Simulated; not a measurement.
# CuCl (model cell, started as CsCl type): following an unstable mode, part 2 of 3

Wanted: the energy along a soft mode of CuCl (model cell, started as CsCl type) and the structure at the end.

DFT PBEsol, scalar-relativistic, plane waves, PAW; PAW set soft_1.

So far, highest frequency on the path or at a solved wavevector (cm⁻¹): step 2 (response at finite wavevector) 270. Also lowest frequency on the path (cm⁻¹): step 2 -209.

The structure was built from a prototype and need not be the compound's stable phase.

### Step 4. The mode frozen in, largest atomic shift 0.6 Å

The atoms are moved along the unstable eigenvector, the largest shift by 0.6 Å, with the cell fixed.

Contents of input.yaml:

```yaml
crystal:
  lattice:
    - [-3.1145249503, 0.0, 0.0]
    - [0.0, 0.0, -6.2290499006]
    - [0.0, -6.2290499006, -3.1145249503]
  atoms:
    - { symbol: Cu, position: [1.0, 0.25, 0.5] }
    - { symbol: Cu, position: [1.0, 0.75, 0.5] }
    - { symbol: Cu, position: [1.0, 0.0, 1.0] }
    - { symbol: Cu, position: [1.0, 0.5, 1.0] }
    - { symbol: Cl, position: [0.3073542484, 0.625, 0.25] }
    - { symbol: Cl, position: [0.6926457516, 0.125, 0.25] }
    - { symbol: Cl, position: [0.6926457516, 0.375, 0.75] }
    - { symbol: Cl, position: [0.3073542484, 0.875, 0.75] }
kpoints:
  mp_grid: { grid: [12, 6, 6] }
hamiltonian:
  xc: pbesol
  pseudopotentials: { kind: paw, paw: { folder: soft_1 }, xc_functional: pbe }
scf:
  occupations: { method: methfessel_paxton, width: 0.2 }
output:
  forces: true
  stress: true
  eigenvalues: true
```

Started as:

```sh
> dft run input.yaml --threads 4 --pin off --max-ram 10240MiB --backend cpu --events-out ev --progress --plain --runs-dir out
```

Numbers of over 12 decimals in the logs are rounded to 6 here.

Output:

```text
[...]
Crystal: 8 atoms, lattice volume = 120.847 Å³
Basis set: ecut = 420 eV, 2381 PW (Γ), exchange–correlation on 48×90×96 points (8 copies of the dense FFT grid, shifted against one another)
Bands: 63, of which v1, the nominal top of the filled ones, is band 52 counted from 1 (51 counted from 0)
Symmetry: 8 space group operations
[...]
k-points: 91 of 432
[...]
k-point 0: bands = [... 48 lower, 9.5973, 10.1251, 10.4125, 10.8524, 11.4455, 13.4273, 13.4395, 15.0773, ... 6 higher]
  k-point 1: bands = [... 48 lower, 9.6834, 10.1948, 10.4882, 10.7559, 11.7838, 12.3217, 14.7557, 14.7856, ... 6 higher]
  k-point 2: bands = [... 48 lower, 9.7672, 10.3365, 10.5198, 10.7003, 11.6016, 12.5569, 14.1299, 15.0164, ... 6 higher]
  k-point 90: bands = [... 48 lower, 10.0068, 10.0118, 10.3459, 10.6353, 12.5593, 12.8127, 13.8308, 13.9153, ... 6 higher]
[key lines of the parts left out:]
SCF converged after 11 iterations
Free energy (F): -30599.317825 eV
Fermi energy:    11.187157 eV
P = ⅓ Tr σ = 3.7022 GPa (37.022 kbar)
```

Elapsed: 13 s, on 4 threads of Arm Neoverse V1, shared host; peak memory 0.8 GiB.

This step gave:

| Property | Result |
| --- | --- |
| pressure | 3.702 GPa |
| gap on the k-mesh | 0.5008 eV |
| energy from the undistorted cell | -174.4 meV/atom |

The energy, extrapolated to zero smearing, is -174.40 meV/atom against the undistorted cell.

The run ends at a pressure of 3.70 GPa, with forces up to 0.45 eV/Å.

### Step 5. Energy along the mode, all amplitudes (two of the runs are shown above)

An imaginary frequency means negative curvature, so the energy should fall and then rise again as anharmonic terms take over.

Numbers from this step:

| Quantity | Value |
| --- | --- |
| depth at the lowest point sampled | 174.4 meV/atom |
| largest atomic shift at that point | 0.6 Å |

Table of energy from the parent by largest atomic shift:

```csv
largest atomic shift (Å),energy from the parent (meV/atom)
0.000,0
0.040,-1.84
0.080,-7.24
0.140,-21.3
0.220,-48.2
0.320,-88.1
0.450,-137
0.600,-174
```

Displacement at unit largest shift by atom:

```csv
atom,x (Å),y (Å),z (Å),size
Cu1,0.00,0.00,0.00,0.00
Cu2,0.00,0.00,0.00,0.00
Cu3,0.00,0.00,0.00,0.00
Cu4,0.00,0.00,0.00,0.00
Cl5,1.00,0.00,0.00,1.00
Cl6,-1.00,0.00,0.00,1.00
Cl7,-1.00,0.00,0.00,1.00
Cl8,1.00,0.00,0.00,1.00
```

The lowest of the steps tried is the last one, at 0.6 Å, 174 meV/atom below the parent; the bottom of the well need not coincide with a step.

### Step 6. Relaxing from the distorted cell

Starting from the lowest point found, all atoms and the cell are let go, so that strain and other modes of the same symmetry can join in.

input.yaml: that of step 4 with these lines changed.

```diff
@@ -25 +25,6 @@
   eigenvalues: true
+relax:
+  adjacent_minimum: "off"
+  f_tol: 0.002
+  max_steps: 120
+  cell: { stress_tol: 0.03 }
```

Output:

```text
[...]
Crystal: 8 atoms, lattice volume = 120.847 Å³
Basis set: ecut = 420 eV, 2381 PW (Γ), exchange–correlation on 48×90×96 points (8 copies of the dense FFT grid, shifted against one another)
Bands: 63, of which v1, the nominal top of the filled ones, is band 52 counted from 1 (51 counted from 0)
Symmetry: 8 space group operations
[...]
k-points: 91 of 432
[...]
SCF iter   1: F=—  HF=-30602.197486 eV  |F-HF|=—  |Δ(HF+E_count)|=         —  Δρ=1.05e-1  dr2=1.16e1  ethr=3.10e-3  ⟨swp⟩=7.6  Hψ=22799  notcnv=0  defer=5
[...]
SCF iter  11: F=-30599.317825 eV  HF=-30599.317825 eV  |F-HF|=8.30e-8  |Δ(HF+E_count)|=   4.48e-8  S|Δr|=    0.00e0  Δρ=6.09e-6  dr2=7.74e-8  ethr=9.62e-11  ⟨swp⟩=11.0  Hψ=26821  notcnv=0
SCF 1 converged in 11 iterations: F = -30599.317825 eV  dr2 = 7.74e-8
[...]
relax step   1: F+E_penalty+E_count = -30599.31782469 eV  Δ(F+E_penalty+E_count) = +0.000e0 eV  max|allowed force component| = 3.442e-1 eV/Å  Δτ_max = 0.0000 Å  P = +3.702 GPa  Ω = 120.847 Å³  (11 SCF iters, dr2 threshold 1.00e-7 eV, accepted)
Crystal: 8 atoms, lattice volume = 127.773 Å³
Basis set: ecut = 420 eV, 2501 PW (Γ), exchange–correlation on 48×90×96 points (8 copies of the dense FFT grid, shifted against one another)
[...]
SCF iter   7: F=-30599.621486 eV  HF=-30599.621486 eV  |F-HF|=1.35e-7  |Δ(HF+E_count)|=   1.86e-7  S|Δr|=    0.00e0  Δρ=2.87e-5  dr2=7.78e-7  ethr=7.69e-10  ⟨swp⟩=4.5  Hψ=24738  notcnv=0
SCF 2 converged in 7 iterations: F = -30599.621486 eV  dr2 = 7.78e-7
relax step   2: F+E_penalty+E_count = -30599.62148617 eV  Δ(F+E_penalty+E_count) = -3.037e-1 eV  max|allowed force component| = 2.428e-1 eV/Å  Δτ_max = 0.0641 Å  P = +0.810 GPa  Ω = 127.773 Å³  energy of the carried Pulay correction = -5.133e-3 eV  (7 SCF iters, dr2 threshold 8.00e-7 eV, accepted)
Crystal: 8 atoms, lattice volume = 133.867 Å³
Basis set: ecut = 420 eV, 2637 PW (Γ), exchange–correlation on 48×90×96 points (8 copies of the dense FFT grid, shifted against one another)
[...]
SCF iter   8: F=-30599.789957 eV  HF=-30599.789957 eV  |F-HF|=6.69e-9  |Δ(HF+E_count)|=   2.05e-7  S|Δr|=    0.00e0  Δρ=8.03e-6  dr2=6.90e-8  ethr=7.69e-10  ⟨swp⟩=6.1  Hψ=22664  notcnv=0
SCF 3 converged in 8 iterations: F = -30599.789957 eV  dr2 = 6.90e-8
relax step   3: F+E_penalty+E_count = -30599.78995653 eV  Δ(F+E_penalty+E_count) = -1.685e-1 eV  max|allowed force component| = 1.414e-1 eV/Å  Δτ_max = 0.0658 Å  P = -0.429 GPa  Ω = 133.867 Å³  energy of the carried Pulay correction = -9.281e-3 eV  (8 SCF iters, dr2 threshold 8.00e-7 eV, accepted)
[... from here on, the SCF cycles and remarks between the steps are left out ...]
relax step   4: F+E_penalty+E_count = -30599.89180999 eV  Δ(F+E_penalty+E_count) = -1.019e-1 eV  max|allowed force component| = 4.161e-2 eV/Å  Δτ_max = 0.0199 Å  P = +0.428 GPa  Ω = 135.047 Å³  energy of the carried Pulay correction = -1.005e-2 eV  (7 SCF iters, dr2 threshold 8.00e-7 eV, accepted)
relax step   5: F+E_penalty+E_count = -30599.92952299 eV  Δ(F+E_penalty+E_count) = -3.771e-2 eV  max|allowed force component| = 1.662e-2 eV/Å  Δτ_max = 0.0063 Å  P = +0.010 GPa  Ω = 137.114 Å³  energy of the carried Pulay correction = -1.136e-2 eV  (7 SCF iters, dr2 threshold 8.00e-7 eV, accepted)
relax step   6: F+E_penalty+E_count = -30599.93078570 eV  Δ(F+E_penalty+E_count) = -1.263e-3 eV  max|allowed force component| = 5.942e-3 eV/Å  Δτ_max = 0.0041 Å  P = -0.013 GPa  Ω = 136.870 Å³  energy of the carried Pulay correction = -1.121e-2 eV  (7 SCF iters, dr2 threshold 1.23e-7 eV, accepted)
relax step   7: F+E_penalty+E_count = -30599.93078886 eV  Δ(F+E_penalty+E_count) = -3.161e-6 eV  max|allowed force component| = 7.299e-4 eV/Å  Δτ_max = 0.0016 Å  P = +0.002 GPa  Ω = 136.936 Å³  energy of the carried Pulay correction = -1.125e-2 eV  (6 SCF iters, dr2 threshold 5.32e-9 eV, accepted)
relax step   8: F+E_penalty+E_count = -30599.97668076 eV  Δ(F+E_penalty+E_count) = -4.589e-2 eV  max|allowed force component| = 2.932e-3 eV/Å  Δτ_max = 0.0000 Å  P = +0.568 GPa  Ω = 136.936 Å³  stress off target by 1.56e0 GPa  SCF on the basis re-selected at this cell (its energy is not comparable with the rows above)  (12 SCF iters)
relax step   9: F+E_penalty+E_count = -30600.01334620 eV  Δ(F+E_penalty+E_count) = -3.667e-2 eV  max|allowed force component| = 2.346e-2 eV/Å  Δτ_max = 0.0038 Å  P = +0.337 GPa  Ω = 139.390 Å³  energy of the carried Pulay correction = -1.432e-3 eV  (7 SCF iters, dr2 threshold 8.00e-7 eV, accepted)
relax step  10: F+E_penalty+E_count = -30600.05954657 eV  Δ(F+E_penalty+E_count) = -4.620e-2 eV  max|allowed force component| = 1.447e-2 eV/Å  Δτ_max = 0.0063 Å  P = +0.449 GPa  Ω = 141.337 Å³  energy of the carried Pulay correction = -2.382e-3 eV  (7 SCF iters, dr2 threshold 8.00e-7 eV, accepted)
relax step  11: F+E_penalty+E_count = -30600.09626900 eV  Δ(F+E_penalty+E_count) = -3.672e-2 eV  max|allowed force component| = 1.560e-2 eV/Å  Δτ_max = 0.0160 Å  P = +0.111 GPa  Ω = 145.336 Å³  energy of the carried Pulay correction = -4.615e-3 eV  (8 SCF iters, dr2 threshold 8.00e-7 eV, accepted)
relax step  12: F+E_penalty+E_count = -30600.12489070 eV  Δ(F+E_penalty+E_count) = -2.862e-2 eV  max|allowed force component| = 7.098e-3 eV/Å  Δτ_max = 0.0022 Å  P = +0.032 GPa  Ω = 147.536 Å³  energy of the carried Pulay correction = -5.612e-3 eV  (7 SCF iters, dr2 threshold 8.00e-7 eV, accepted)
relax step  13: F+E_penalty+E_count = -30600.12894590 eV  Δ(F+E_penalty+E_count) = -4.055e-3 eV  max|allowed force component| = 1.441e-3 eV/Å  Δτ_max = 0.0011 Å  P = -0.042 GPa  Ω = 148.479 Å³  energy of the carried Pulay correction = -5.985e-3 eV  (7 SCF iters, dr2 threshold 3.80e-7 eV, accepted)
relax step  14: F+E_penalty+E_count = -30600.12919749 eV  Δ(F+E_penalty+E_count) = -2.516e-4 eV  max|allowed force component| = 2.140e-4 eV/Å  Δτ_max = 0.0007 Å  P = +0.005 GPa  Ω = 148.230 Å³  energy of the carried Pulay correction = -5.861e-3 eV  (5 SCF iters, dr2 threshold 2.71e-8 eV, accepted)
relax step  15: F+E_penalty+E_count = -30600.15724915 eV  Δ(F+E_penalty+E_count) = -2.805e-2 eV  max|allowed force component| = 2.046e-3 eV/Å  Δτ_max = 0.0000 Å  P = +0.344 GPa  Ω = 148.230 Å³  stress off target by 1.00e0 GPa  SCF on the basis re-selected at this cell (its energy is not comparable with the rows above)  (12 SCF iters)
relax step  16: F+E_penalty+E_count = -30600.17805265 eV  Δ(F+E_penalty+E_count) = -2.080e-2 eV  max|allowed force component| = 1.305e-3 eV/Å  Δτ_max = 0.0056 Å  P = +0.310 GPa  Ω = 150.288 Å³  energy of the carried Pulay correction = -1.110e-3 eV  (7 SCF iters, dr2 threshold 8.00e-7 eV, accepted)
relax step  17: F+E_penalty+E_count = -30600.20246505 eV  Δ(F+E_penalty+E_count) = -2.441e-2 eV  max|allowed force component| = 3.461e-3 eV/Å  Δτ_max = 0.0099 Å  P = +0.278 GPa  Ω = 153.312 Å³  energy of the carried Pulay correction = -2.698e-3 eV  (7 SCF iters, dr2 threshold 8.00e-7 eV, accepted)
relax step  18: F+E_penalty+E_count = -30600.21998325 eV  Δ(F+E_penalty+E_count) = -1.752e-2 eV  max|allowed force component| = 4.369e-3 eV/Å  Δτ_max = 0.0112 Å  P = +0.194 GPa  Ω = 156.598 Å³  energy of the carried Pulay correction = -4.368e-3 eV  (7 SCF iters, dr2 threshold 8.00e-7 eV, accepted)
relax step  19: F+E_penalty+E_count = -30600.22718926 eV  Δ(F+E_penalty+E_count) = -7.206e-3 eV  max|allowed force component| = 1.496e-2 eV/Å  Δτ_max = 0.0107 Å  P = -0.093 GPa  Ω = 160.332 Å³  energy of the carried Pulay correction = -6.200e-3 eV  (7 SCF iters, dr2 threshold 6.30e-7 eV, accepted)
relax step  20: F+E_penalty+E_count = -30600.22743439 eV  Δ(F+E_penalty+E_count) = -2.451e-4 eV  max|allowed force component| = 2.022e-3 eV/Å  Δτ_max = 0.0024 Å  P = +0.022 GPa  Ω = 160.482 Å³  energy of the carried Pulay correction = -6.262e-3 eV  (6 SCF iters, dr2 threshold 8.23e-8 eV, accepted)
relax step  21: F+E_penalty+E_count = -30600.22733523 eV  Δ(F+E_penalty+E_count) = +9.916e-5 eV  max|allowed force component| = 4.495e-3 eV/Å  Δτ_max = 0.0006 Å  P = -0.034 GPa  Ω = 160.663 Å³  energy of the carried Pulay correction = -6.359e-3 eV  (8 SCF iters, dr2 threshold 4.35e-9 eV, rejected (line search))
relax step  22: F+E_penalty+E_count = -30600.22740003 eV  Δ(F+E_penalty+E_count) = +3.435e-5 eV  max|allowed force component| = 3.416e-4 eV/Å  Δτ_max = 0.0003 Å  P = +0.002 GPa  Ω = 160.565 Å³  energy of the carried Pulay correction = -6.307e-3 eV  (9 SCF iters, accepted)
relax step  23: F+E_penalty+E_count = -30600.23686401 eV  Δ(F+E_penalty+E_count) = -9.464e-3 eV  max|allowed force component| = 9.828e-4 eV/Å  Δτ_max = 0.0000 Å  P = +0.088 GPa  Ω = 160.565 Å³  stress off target by 2.73e-1 GPa  SCF on the basis re-selected at this cell (its energy is not comparable with the rows above)  (14 SCF iters)
relax step  24: F+E_penalty+E_count = -30600.23911178 eV  Δ(F+E_penalty+E_count) = -2.248e-3 eV  max|allowed force component| = 8.521e-4 eV/Å  Δτ_max = 0.0051 Å  P = +0.071 GPa  Ω = 161.974 Å³  energy of the carried Pulay correction = -6.933e-4 eV  (6 SCF iters, dr2 threshold 1.86e-7 eV, accepted)
relax step  25: F+E_penalty+E_count = -30600.24143529 eV  Δ(F+E_penalty+E_count) = -2.324e-3 eV  max|allowed force component| = 9.246e-4 eV/Å  Δτ_max = 0.0106 Å  P = +0.063 GPa  Ω = 164.753 Å³  energy of the carried Pulay correction = -2.031e-3 eV  (9 SCF iters, dr2 threshold 1.11e-7 eV, accepted)
relax step  26: F+E_penalty+E_count = -30600.24150028 eV  Δ(F+E_penalty+E_count) = -6.499e-5 eV  max|allowed force component| = 3.553e-3 eV/Å  Δτ_max = 0.0120 Å  P = +0.048 GPa  Ω = 167.836 Å³  energy of the carried Pulay correction = -3.479e-3 eV  (10 SCF iters, dr2 threshold 3.59e-8 eV, accepted)
relax step  27: F+E_penalty+E_count = -30600.24116118 eV  Δ(F+E_penalty+E_count) = +3.391e-4 eV  max|allowed force component| = 3.182e-4 eV/Å  Δτ_max = 0.0033 Å  P = +0.002 GPa  Ω = 168.757 Å³  energy of the carried Pulay correction = -3.909e-3 eV  (9 SCF iters, dr2 threshold 8.69e-9 eV, accepted)
relax step  28: F+E_penalty+E_count = -30600.24110656 eV  Δ(F+E_penalty+E_count) = +5.462e-5 eV  max|allowed force component| = 1.757e-4 eV/Å  Δτ_max = 0.0005 Å  P = +0.001 GPa  Ω = 168.880 Å³  energy of the carried Pulay correction = -3.966e-3 eV  (9 SCF iters, accepted)
[...]
SCF iter  11: F=-30600.244269 eV  HF=-30600.244269 eV  |F-HF|=1.09e-11  |Δ(HF+E_count)|=  9.57e-10  S|Δr|=    0.00e0  Δρ=1.12e-7  dr2=2.22e-11  ethr=1.00e-12  ⟨swp⟩=5.5  Hψ=31273  notcnv=0
SCF 29 converged in 11 iterations: F = -30600.244269 eV  dr2 = 2.22e-11
relax step  29: F+E_penalty+E_count = -30600.24426907 eV  Δ(F+E_penalty+E_count) = -3.163e-3 eV  max|allowed force component| = 3.490e-4 eV/Å  Δτ_max = 0.0000 Å  P = -0.012 GPa  Ω = 168.880 Å³  stress off target by 2.32e-2 GPa  SCF on the basis re-selected at this cell (its energy is not comparable with the rows above)  (11 SCF iters)
[...]
SCF converged after 11 iterations
[...]
Free energy (F): -30600.244269 eV
[...]
Internal energy: -30600.244287 eV  (E = F + TS)
E sigma→0 (E₀):  -30600.244273 eV
Entropy (-TS):   0.000017 eV (0.002 meV/atom)
Fermi energy:    6.660241 eV
[...]
--- Forces (eV/Å), atoms counted from 1 ---
  atom   1  Cu     0.00000000     0.00000000     0.00000000
  atom   2  Cu     0.00000000     0.00000000     0.00000000
  atom   3  Cu     0.00000000     0.00000000     0.00000000
  atom   4  Cu     0.00000000     0.00000000     0.00000000
  atom   5  Cl     0.00034904     0.00002741    -0.00000000
  atom   6  Cl    -0.00034904     0.00002741    -0.00000000
  atom   7  Cl    -0.00034904    -0.00002741     0.00000000
  atom   8  Cl     0.00034904    -0.00002741     0.00000000
  max |Σ_I F_I| component: 4.99e-18 eV/Å
--- Stress (GPa, compression-positive) ---
       -0.023204       0.000000       0.000000
        0.000000      -0.011121       0.000000
        0.000000       0.000000      -0.001486
  P = ⅓ Tr σ = -0.0119 GPa (-0.119 kbar)
--- Band table (eV; the first three rows and the last of 91) ---
  k-point 0: bands = [... 48 lower, 5.4458, 5.5160, 5.5427, 5.9783, 7.1280, 8.3032, 9.9729, 10.6549, ... 7 higher]
  k-point 1: bands = [... 48 lower, 5.3397, 5.6132, 5.7499, 5.9819, 7.3623, 8.3910, 9.8396, 10.5063, ... 7 higher]
  k-point 2: bands = [... 48 lower, 5.2010, 5.6735, 6.0015, 6.0159, 7.9394, 8.4976, 9.3793, 10.4169, ... 7 higher]
  k-point 90: bands = [... 48 lower, 5.5222, 5.5459, 5.8769, 5.9350, 8.0391, 8.4501, 9.4015, 10.0666, ... 7 higher]
--- Relaxed structure (25 steps of the walk, 24 accepted, 4 SCFs on fresh bases) ---
  F+E_penalty+E_count = -30600.24426907 eV   max|allowed force component| = 3.490e-4 eV/Å   (the final SCF, on the basis selected at the relaxed cell)
  cell:  # Å, volume = 168.8802 Å³
    - [-5.237637, 0.0, 0.0]
    - [0.0, 0.0, -4.996691]
    - [0.0, -6.452987, -2.498346]
  atoms:
    - { symbol: Cu, position: [1.0, 0.25, 0.5] }
    - { symbol: Cu, position: [1.0, 0.75, 0.5] }
    - { symbol: Cu, position: [1.0, 0.0, 1.0] }
    - { symbol: Cu, position: [1.0, 0.5, 1.0] }
    - { symbol: Cl, position: [0.232282, 0.620818, 0.258363] }
    - { symbol: Cl, position: [0.767718, 0.120818, 0.258363] }
    - { symbol: Cl, position: [0.767718, 0.379182, 0.741637] }
    - { symbol: Cl, position: [0.232282, 0.879182, 0.741637] }
```

Run time: 7.5 min. Hardware: 4 threads; peak memory 1 GiB; 30 min of CPU time.

Relaxation path (22 of 29):

```csv
step,energy less that of the first step (eV),largest force component (eV/Å),pressure (GPa),volume (Å³)
1,0.0000,0.3442,3.70,120.85
2,-0.3037,0.2428,0.81,127.77
4,-0.5740,0.0416,0.43,135.05
5,-0.6117,0.0166,0.01,137.11
6,-0.6130,0.0059,-0.01,136.87
8*,-0.6589,0.0029,0.57,136.94
9,-0.6955,0.0235,0.34,139.39
10,-0.7417,0.0145,0.45,141.34
12,-0.8071,0.0071,0.03,147.54
13,-0.8111,0.0014,-0.04,148.48
14,-0.8114,0.0002,0.01,148.23
16,-0.8602,0.0013,0.31,150.29
17,-0.8846,0.0035,0.28,153.31
18,-0.9022,0.0044,0.19,156.60
20,-0.9096,0.0020,0.02,160.48
21,-0.9095,0.0045,-0.03,160.66
22,-0.9096,0.0003,0.00,160.57
24,-0.9213,0.0009,0.07,161.97
25,-0.9236,0.0009,0.06,164.75
26,-0.9237,0.0036,0.05,167.84
28,-0.9233,0.0002,0.00,168.88
29*,-0.9264,0.0003,-0.01,168.88
```

Relaxation steps marked * repeat the geometry before them on a plane-wave basis chosen anew for their cell, so energy and pressure can jump there. Other such steps can lie between the rows shown. Relaxation step 21 was tried and not accepted.

The run keeps the 8 symmetry operations that it works with, so distortions that break them were not tested.

```
     cell as run  before  after   change
           a (Å)   3.115  5.238  +68.2 %
           b (Å)   6.229  4.997  -19.8 %
           c (Å)   6.964  6.920   -0.6 %
           α (°)   63.43  68.84   +8.5 %
volume (Å³/atom)   15.11  21.11  +39.7 %
```

The atoms that moved most (Å, as changes of fractional coordinates times the final cell):

```
atom      dx      dy     dz  length
 Cl8   0.393   0.054  0.000   0.397
 Cl5   0.393  -0.054  0.000   0.397
 Cl7  -0.393   0.054  0.000   0.397
 Cl6  -0.393  -0.054  0.000   0.397
```

Numbers from this step:

* pressure: -0.01194 GPa
* volume per atom: 21.11 Å³
* gap on the k-mesh: 1.027 eV

The distorted start has space group Cmme; the relaxation ends in Cmme.

(Continued in part 3 of 3.)

[Logs are printed without paths, hosts, clocks, repeated set-up lines and the standing remarks that a program may print on its own settings, such as how far it seeks lower states.]

[Hosts, paths, dates, database ids (printed as entryN), source tags and the programs' standing remarks are cut or masked in the printed files.]
